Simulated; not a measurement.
# Quasiparticle gap of TeWS (2H monolayer (Janus)), part 2 of 2

How far does one-shot GW move the PBEsol gap of TeWS (2H monolayer (Janus))?

PBEsol, then G0W0 on it, plane waves, PAW. Known limits of the many-body steps: finite bands, screening cutoff and k mesh; no spin-orbit coupling in G0W0; screening cutoff under 40 eV in some runs; crude mesh.

So far. Step 2 (Bands along the symmetry lines): Over mesh and path the gap is 1.341 eV, from k = Γ to k = (0.200, 0.200, 0.000). The least direct gap found is 1.682 eV, at k = (0.333, 0.333, 0.000). On the 6×6×1 mesh alone the same run gives 1.368 eV, so that mesh misses an edge of PBEsol: 1.368 − 1.341 = +0.027 eV. The program's warnings for this run: xc potential rough in thin density.

In doubt: masses and optical values from hybrid runs of this build are listed as unsure (in some of the runs), which bears on the screening that GW takes from such a start.

## Step 4: Spin-orbit coupling

This run has two-component orbitals with spin-orbit coupling.

This step: DFT, PBEsol with spin-orbit coupling, plane waves, PAW; PAW set soft_1.

Contents of input.yaml:

```yaml
crystal:
  lattice:
    - [3.3167093228, 0.0, 0.0]
    - [-1.6583546614, 2.8723545305, 0.0]
    - [0.0, 0.0, 30.0]
  atoms:
    - { symbol: W, position: [0.3333333333, 0.6666666667, 0.5071411286] }
    - { symbol: S, position: [0.6666666667, 0.3333333333, 0.5563709437] }
    - { symbol: Te, position: [0.6666666667, 0.3333333333, 0.4436290563] }
  periodic: [true, true, false]
kpoints:
  mp_grid: { grid: [9, 9, 1] }
  band_path:
    path:
      - [0, 0, 0]
      - [0.5, 0, 0]
      - [0.3333333333333, 0.3333333333333, 0]
      - [0, 0, 0]
    npoints: 10
hamiltonian:
  xc: pbesol
  pseudopotentials: { kind: paw_fr, paw: { folder: soft_1 }, xc_functional: pbe }
scf:
  occupations: { method: fixed }
  n_extra_bands: 10
magnetization:
  noncollinear: true
  spin_orbit: true
output:
  eigenvalues: true
```

Launch:

```console
> dft run input.yaml --threads 4 --pin off --max-ram 17510MiB --backend cpu --events-out ev --progress --plain --runs-dir out
```

Numbers of over 12 decimals in the logs are rounded to 6 here.

The program printed:

```text
[...]
non-collinear run that drives no moment, with spin-orbit: no starting moment large enough to seed its density (crystal.atoms[].spin), no starting occupations that ask for one, no magnetisation constraint and no magnetic field, so the semilocal B_xc is pinned to zero
Crystal: 3 atoms, lattice volume = 285.803 Å³
Basis set: ecut = 420 eV, 5657 PW (Γ)
Bands: 46, of which v1, the nominal top of the filled ones, is band 36 counted from 1 (35 counted from 0)
Symmetry: 6 space group operations + 6 with time reversal
[...]
k-points: 12 of 81 (time reversal used)
Projection manifold: j_resolved (fully-relativistic pseudo-atomic orbitals)
[...]
SCF iter   1: F=—  HF=-18072.641469 eV  |F-HF|=—  |Δ(HF+E_count)|=         —  Δρ=1.73e-2  dr2=3.50e0  dr2_m=0.00e0 (ungated)  ethr=3.10e-3  |M|=0.00e0 ∫|m|=0.00e0 μB  |m|>n=0.0e0 m-floor=0.0e0 τ_xc=0.0e0  β_m=0.30  ⟨swp⟩=8.0  Hψ=3240  notcnv=0  defer=66
[...]
spin=Noncollinear: Resta preconditioning applied to the charge; magnetization (m_x, m_y, m_z) channels mix plain (no charge-response kernel on spin).
SCF iter   2: F=—  HF=-18072.315959 eV  |F-HF|=—  |Δ(HF+E_count)|=   3.26e-1  Δρ=1.30e-2  dr2=1.81e0  dr2_m=0.00e0 (ungated)  ethr=3.10e-3  |M|=0.00e0 ∫|m|=0.00e0 μB  |m|>n=0.0e0 m-floor=0.0e0 τ_xc=0.0e0  β_m=0.27  ⟨swp⟩=5.7  Hψ=1252  notcnv=0  defer=71
[...]
SCF iter  10: F=-18072.085456 eV  HF=-18072.085456 eV  |F-HF|=5.51e-9  |Δ(HF+E_count)|=   2.09e-7  Δρ=2.21e-6  dr2=3.61e-8  dr2_m=0.00e0 (ungated)  ethr=2.78e-10  |M|=0.00e0 ∫|m|=0.00e0 μB  |m|>n=0.0e0 m-floor=0.0e0 τ_xc=0.0e0  ⟨swp⟩=27.9  Hψ=4388  notcnv=0
SCF 1 converged in 10 iterations: F = -18072.085456 eV  dr2 = 3.61e-8
[...]
SCF converged after 10 iterations
Magnetization: |M| = 0.0000 μB,  M = (+0.0000, +0.0000, +0.0000) μB
Absolute magnetization: 0.0000 μB (∫|m|)
  site 0: m = (+0.0000, +0.0000, +0.0000) μB, |m| = 0.0000 μB  (R = 1.00 Å)
  site 1: m = (+0.0000, +0.0000, +0.0000) μB, |m| = 0.0000 μB  (R = 1.00 Å)
  site 2: m = (+0.0000, +0.0000, +0.0000) μB, |m| = 0.0000 μB  (R = 1.11 Å)
Free energy (F): -18072.085456 eV
[...]
Internal energy: -18072.085456 eV  (E = F + TS)
E sigma→0 (E₀):  -18072.085456 eV
Fermi energy:    -5.037556 eV
[...]
--- Band table (eV; the first three rows and the last of 12) ---
  k-point 0: bands = [... 32 lower, -5.8576, -5.8576, -5.0376, -5.0376, -2.3053 (-2.3053°), -2.3053 (-2.3053°), -2.2497 (-2.2497°), -2.2497 (-2.2497°), ... 6 higher]
  k-point 1: bands = [... 32 lower, -6.1261, -6.0284, -5.1823, -5.0948, -2.6157, -2.4632 (-2.4632°), -2.2679 (-2.2679°), -2.2331 (-2.2331°), ... 6 higher]
  k-point 2: bands = [... 32 lower, -6.2811, -6.1590, -5.6754, -5.6060, -3.4763, -3.2795, -2.5713, -2.5391, ... 6 higher]
  k-point 11: bands = [... 32 lower, -7.3353, -7.2699, -5.5656, -5.1605, -3.7286, -3.6960, -2.5935, -2.5856, ... 6 higher]
  ° read free of the cell's end (the report's vacuum.weakly_bound_levels)
```

It took 25 s on 4 threads of Arm Neoverse V2, shared host; peak memory 1.3 GiB; 96 s of CPU time.

Numbers from this step:

- filled bands: 36
- gap: 1.208 eV
- valence top at: k = (0.050, 0.000, 0.000)
- conduction bottom at: k = (0.200, 0.200, 0.000)
- least direct gap: 1.432 eV
- cell height: 30.00 Å
- thickness between outer atoms: 3.382 Å
- ionisation potential (top face): 5.716 eV
- electron affinity (top face): 4.508 eV

Over mesh and path the gap is 1.208 eV, from k = (0.050, 0.000, 0.000) to k = (0.200, 0.200, 0.000). The least direct gap found is 1.432 eV, at k = (0.333, 0.333, 0.000). On the 9×9×1 mesh alone the same run gives 1.291 eV, so that mesh misses an edge of PBEsol+SOC: 1.291 − 1.208 = +0.083 eV. PBEsol+SOC against PBEsol: 1.208 − 1.341 = −0.133 eV. The runs also differ in mesh (6×6×1 and 9×9×1), and the valence top lies at another k point, so how much of this comes from spin-orbit coupling alone is not known.

## Step 5: Side by side

Each gap is the least one over the points named; times are wall times on shared hosts, not benchmarks. A G0W0 time includes the run's own self-consistent start. Rows marked * are further runs, not shown as steps, whose inputs differ from the G0W0 step on the same start in the columns given; solver thresholds can differ too.

| level | mesh | files, cutoff | bands summed, screening | points | gap (eV) | valence top | conduction bottom | least direct gap (eV) | time |
| --- | --- | --- | --- | --- | --- | --- | --- | --- | --- |
| PBEsol | 6×6×1 | soft_1 PAW, 420 eV | - | mesh and path | 1.341 | Γ | (0.200, 0.200, 0.000) | 1.682 | 3.6 s |
| PBEsol+SOC | 9×9×1 | soft_1 PAW, 420 eV | - | mesh and path | 1.208 | (0.050, 0.000, 0.000) | (0.200, 0.200, 0.000) | 1.432 | 25 s |
| G0W0@PBEsol* | 6×6×1 | soft_1 PAW, 420 eV | 109, 27 eV | all 7 irreducible mesh points | 2.070 | Γ | (0.167, 0.167, 0.000) | 2.380 | 19 s |
| G0W0@PBEsol* | 6×6×1 | soft_1 PAW, 420 eV | 275, 54 eV | all 7 irreducible mesh points | 2.069 | Γ | (0.167, 0.167, 0.000) | 2.380 | 70 s |
| G0W0@PBEsol | 6×6×1 | soft_1 PAW, 420 eV | 572, 90 eV | all 7 irreducible mesh points | 2.074 | Γ | (0.167, 0.167, 0.000) | 2.369 | 5.7 min |
| G0W0@PBEsol* | 6×6×1 | soft_1 PAW, 420 eV | 1035, 135 eV | all 7 irreducible mesh points | 2.086 | Γ | (0.167, 0.167, 0.000) | 2.363 | 25 min |
| G0W0@PBEsol* | 9×9×1 | soft_1 PAW, 420 eV | 275, 54 eV | all 12 irreducible mesh points | 2.143 | Γ | (0.111, 0.222, 0.000) | 2.391 | 3.5 min |
| G0W0@PBEsol* | 3×3×1 | soft_1 PAW, 420 eV | 275, 54 eV | all 3 irreducible mesh points | 2.070 | Γ | (0.333, 0.333, 0.000) | 2.242 | 18 s |

## Step 6: Outcome

```yaml
pbesol_gap_over_mesh_and_path: 1.341 eV, from k = Γ to k = (0.200, 0.200, 0.000)
g0w0_pbesol_gap_over_all_7_irreducible_mesh_points: 2.074 eV, from k = Γ to k = (0.167, 0.167, 0.000)
pbesol_soc_gap_over_mesh_and_path: 1.208 eV
estimated_limit_in_bands_and_cutoff_on_this_mesh: 2.101 eV
gw_settings: 6×6×1 mesh, 554 empty bands, screening to 90 eV, PAW set soft_1 files
known_limits: finite bands, screening cutoff and k mesh; no spin-orbit coupling in G0W0; screening cutoff under 40 eV in some runs; crude mesh
```

Over all 7 irreducible mesh points the G0W0 gap is 2.074 eV, from k = Γ to k = (0.167, 0.167, 0.000). The PBEsol gap of this run on the mesh is 1.368 eV. The two states that bound the G0W0 gap lie that far apart at the start, so the correction of the gap is 2.074 − 1.368 = +0.706 eV. The valence state moves by −5.316 − (−5.086) = −0.230 eV and the conduction state by −3.241 − (−3.718) = +0.477 eV, on the run's own scale; with 109 bands the edge states move by +0.336 and +1.038 eV, so the split between the edges depends on the bands and cutoff. Over mesh and path, PBEsol puts the conduction bottom at k = (0.200, 0.200, 0.000), where no G0W0 correction was computed. The G0W0 gap over the whole zone is therefore not known from this run; at its settings it can only be equal to or under the 2.074 eV found, and no correction is carried over from another point. For the start itself the gap is 1.341 eV over mesh and path and 1.368 eV on the mesh of the G0W0 run. From 109 bands and 27 eV to 1035 bands and 135 eV the gap moves by 2.086 − 2.070 = +0.016 eV (rung by rung 2.070, 2.069, 2.074, 2.086 eV); bands and screening cutoff rise together, so their parts are not told apart. A line in one over the bands through the two highest rungs gives 2.086 + (2.086 − 2.074) × 572 / (1035 − 572) = 2.101 eV, and through the pair below 2.074 + (2.074 − 2.069) × 275 / (572 − 275) = 2.079 eV. The two agree within 0.03 eV and the same two states bound the gap in each rung, so 2.101 eV is taken as an estimate of the limit on this mesh. With the 9×9×1 mesh in place of the 6×6×1 mesh and all else as in the G0W0@PBEsol row with 275 bands, the gap differs by 2.143 − 2.069 = +0.074 eV, and that of the start by 1.387 − 1.368 = +0.019 eV; an edge lies at another k point, so this need not be the shift of one pair of states. With the 3×3×1 mesh in place of the 6×6×1 mesh and all else as in the G0W0@PBEsol row with 275 bands, the gap differs by 2.070 − 2.069 = +0.001 eV, and that of the start by 1.431 − 1.368 = +0.063 eV; an edge lies at another k point, so this need not be the shift of one pair of states. G0W0 on other starts in this series, not shown as steps and not all at these settings: 2.293 eV on HSE06 (6×6×1, soft_1 PAW, 275 bands, 54 eV). PBEsol+SOC against PBEsol: 1.208 − 1.341 = −0.133 eV. The runs also differ in mesh (6×6×1 and 9×9×1), and the valence top lies at another k point, so how much of this comes from spin-orbit coupling alone is not known. What spin-orbit coupling does to the G0W0 levels was not computed, so no sum with the G0W0 gap is formed. The G0W0 runs are scalar-relativistic. G0W0 is shown with one set of atomic data (soft_1 PAW), so the error from the files is not known here. A screening cutoff under 40 eV is crude: G0W0@PBEsol with 109 bands at 27 eV. The 3×3×1 mesh is crude for this cell: the images of its supercell lie only 10 Å apart.

[Paths, hosts, dates, memory and timing lines, banners, echoed tables and standing remarks are left out of the program output.]

[Logs are printed without paths, hosts, clocks, repeated set-up lines and the standing remarks that a program may print on its own settings, such as how far it seeks lower states.]

[Runs of the session that timed out or met a known fault of the program may be left out.]

[Cells called generated may have been cut or substituted from an entry of the Crystallography Open Database or the Materials Project.]

[Hosts, paths, dates, database ids (printed as entryN), source tags and the programs' standing remarks are cut or masked in the printed files.]
